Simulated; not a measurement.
# Calculated records

### Ba2CaS3, from a guessed structure to a relaxed one

The structure is trigonal, space group P-3m1 (No. 164). The conventional cell has a = 4.372 Å, b = 4.372 Å, c = 10.761 Å, α = 90.00°, β = 90.00°, γ = 120.00°. Ba has 6 S at 3.17 Å nearest. Nearest to Ca lie 6 S at 2.96 Å. Nearest to S lie 6 Ba at 3.17 Å. S has 3 Ca at 2.96 Å and 3 Ba at 3.17 Å nearest. Farther neighbours and most contacts between anions are not listed.

```xyz
6
Lattice="4.3719 0.0000 0.0000 -2.1860 3.7862 0.0000 0.0000 0.0000 10.7611" Properties=species:S:1:pos:R:3 pbc="T T T"
Ba    2.1860    1.2621    3.4651
Ba    0.0000    2.5241    7.2960
Ca    0.0000    0.0000    0.0000
S     0.0000    0.0000    5.3806
S     2.1860    1.2621    9.2099
S     0.0000    2.5241    1.5512
```

* method: DFT, PBE, plane-wave PAW, files of the set soft_1, scalar-relativistic, no spin, cell and ions relaxed at zero pressure; PAW set soft_1
* program: unnamed code
* settings: cutoff 420 eV, 8×8×3 k-mesh, Fermi-Dirac occupations, smearing width 0.05 eV, PAW set soft 1
* cost: 1 run, 8.1 s in all on 4 threads of Arm Neoverse V2, shared host (the runs of this entry)
* notes: Spin-orbit coupling is left out, which can matter for elements this heavy.
* space group, relaxed: P-3m1
* conventional cell: a = 4.372, b = 4.372, c = 10.761 Å; α = 90.0°, β = 90.0°, γ = 120.0°
* volume per atom: 29.69 Å³ (guess 23.54)

Ba2CaS3 relaxes to P-3m1 with a = 4.372, b = 4.372 and c = 10.761 Å. The guessed volume was 21 % too small.

## A hypothetical structure for Ba3Mg

It takes space group Pm-3m (No. 221, cubic). The conventional cell has a = 5.863 Å, b = 5.863 Å, c = 5.863 Å, α = 90.00°, β = 90.00°, γ = 90.00°. Nearest to Ba lie 8 Ba at 4.15 Å and 4 Mg at 4.15 Å. Nearest to Mg lie 12 Ba at 4.15 Å. Farther neighbours are not listed.

```xyz
4
Lattice="5.8626 0.0000 0.0000 0.0000 5.8626 0.0000 0.0000 0.0000 5.8626" Properties=species:S:1:pos:R:3 pbc="T T T"
Ba    0.0000    2.9313    2.9313
Ba    2.9313    0.0000    2.9313
Ba    2.9313    2.9313    0.0000
Mg    0.0000    0.0000    0.0000
```

* method: DFT, PBE, plane-wave PAW, files of the set soft_1, scalar-relativistic, no spin, cell and ions relaxed at zero pressure; PAW set soft_1
* program: unnamed code
* settings: cutoff 420 eV, 5×5×5 k-mesh, Fermi-Dirac occupations, smearing width 0.05 eV, PAW set soft 1
* cost: 1 run, 2.8 s in all on 4 threads of Arm Neoverse V2, shared host (the runs of this entry)
* notes: Spin-orbit coupling is left out, which can matter for elements this heavy.
* space group, relaxed: Pm-3m
* conventional cell: a = 5.863, b = 5.863, c = 5.863 Å; α = 90.0°, β = 90.0°, γ = 90.0°
* volume per atom: 50.38 Å³ (guess 47.43)

Ba3Mg relaxes to Pm-3m with a = 5.863, b = 5.863 and c = 5.863 Å. The guessed volume was 6 % too small.

[Logs are printed without paths, hosts, clocks, repeated set-up lines and the standing remarks that a program may print on its own settings, such as how far it seeks lower states.]

[Hosts, paths, dates, database ids (printed as entryN), source tags and the programs' standing remarks are cut or masked in the printed files.]
